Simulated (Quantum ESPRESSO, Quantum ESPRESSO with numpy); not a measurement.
# KMgI3 (invented, perovskite type): Seebeck coefficient, 300 K against p-type doping, fitted and tested on a withheld row

System: KMgI3 (invented, perovskite type), 1 K, 1 Mg and 3 I in the cell, space group Pm-3m. Cell as run: a = 5.849, b = 5.849, c = 5.849 Å, angles 90.0, 90.0, 90.0°, 5 atoms. From the study “KMgI3 (invented, perovskite type): band edges, effective masses and transport”.

Method: DFT PBE, scalar-relativistic, plane waves, GBRV ultrasoft pseudopotentials (Quantum ESPRESSO 7.5). Settings shared by all rows: cutoff 45 Ry. The valence top is 3-fold degenerate, so holes have several branches whose masses depend on direction. Spin–orbit coupling, left out here, would split a branch off, which lowers the hole density of states and the p-type Seebeck coefficient. Semilocal functionals usually give gaps that are too small, and light masses that are too light along with them. Spin–orbit coupling is left out, which can shift and split bands of the heavier elements. The structure was built on a prototype and is not known to exist; its stability against other structures was not tested.

Mean of the diagonal.

Results; the value marked ? is withheld:

```
p-type doping (cm⁻³)  Seebeck coefficient, 300 K (μV/K)
            1.000e17                              873.8
            1.000e18                                  ?
            3.000e18                              580.8
            1.000e19                              477.1
            3.000e19                              382.5
            1.000e20                              279.3
            3.000e20                              186.5
            1.000e21                               93.2
```

What Seebeck coefficient, 300 K should the row at p-type doping = 1.000e18 cm⁻³ hold? Fit a suitable law to the other rows.

**Law.** For a non-degenerate semiconductor the Seebeck coefficient moves by (k/e) ln 10 = 198 μV/K for each decade of carriers, a straight line in log10 n. Only rows with |S| over 200 μV/K (a picked bound, near the onset of degeneracy) and past any maximum of |S| are used. In symbols, S = c0 + c1 log10 n, with Seebeck coefficient, 300 K in μV/K.

**Fit.** Least squares on 5 rows: the means are 18.7908 for log10 n and 518.7 for the value; the sums about the means are Sxx = 5.28223 and Sxy = -1047.05. So c1 = Sxy/Sxx = -198.22 and c0 = 518.7 − c1 × 18.7908 = 4243.42.

```
p-type doping (cm⁻³)  log10 n  computed     fit  computed − fit
            1.000e17       17     873.8  873.68            0.12
            3.000e18   18.477     580.8  580.91           -0.11
            1.000e19       19     477.1  477.24           -0.14
            3.000e19   19.477     382.5  382.69           -0.19
            1.000e20       20     279.3  279.02            0.28
```

The slope is -198 μV/K a decade, 100 % of the non-degenerate 198.

**Prediction.** At p-type doping = 1.000e18 cm⁻³, log10 n = 18, so the law predicts 675.46 μV/K. The computed value is 675.4 μV/K, within one unit of its last digit of the prediction. The row lies between fitted rows, so this is an interpolation. The miss is of the size of the rounding of the printed values.

Measured cost of this study's runs, whether or not they are used above (Quantum ESPRESSO's pw.x, PBE, KMgI3, 5 atoms, cutoff 45 Ry), all on 4 MPI ranks of Arm Neoverse V2, shared host:

| run | k-mesh | dense mesh | runs | wall time |
| --- | --- | --- | --- | --- |
| SCF | 4×4×4 | – | 2 | 16 to 21 s each |
| cell relaxation | 4×4×4 | – | 1 | 1.7 min |
| states at fixed density | 8×8×8 | 8×8×8 | 1 | 37 s |
| bands at fixed density | – | – | 2 | 52 s to 2.7 min each |

Each time is that of one step. Some steps read the files of earlier runs, which need not all be listed here.

[Launcher and loader lines and one remark on files are left out of these logs.]

[Logs are printed without paths, hosts, clocks, repeated set-up lines and the standing remarks that a program may print on its own settings, such as how far it seeks lower states.]

[Hosts, paths, dates, database ids (printed as entryN), source tags and the programs' standing remarks are cut or masked in the printed files.]
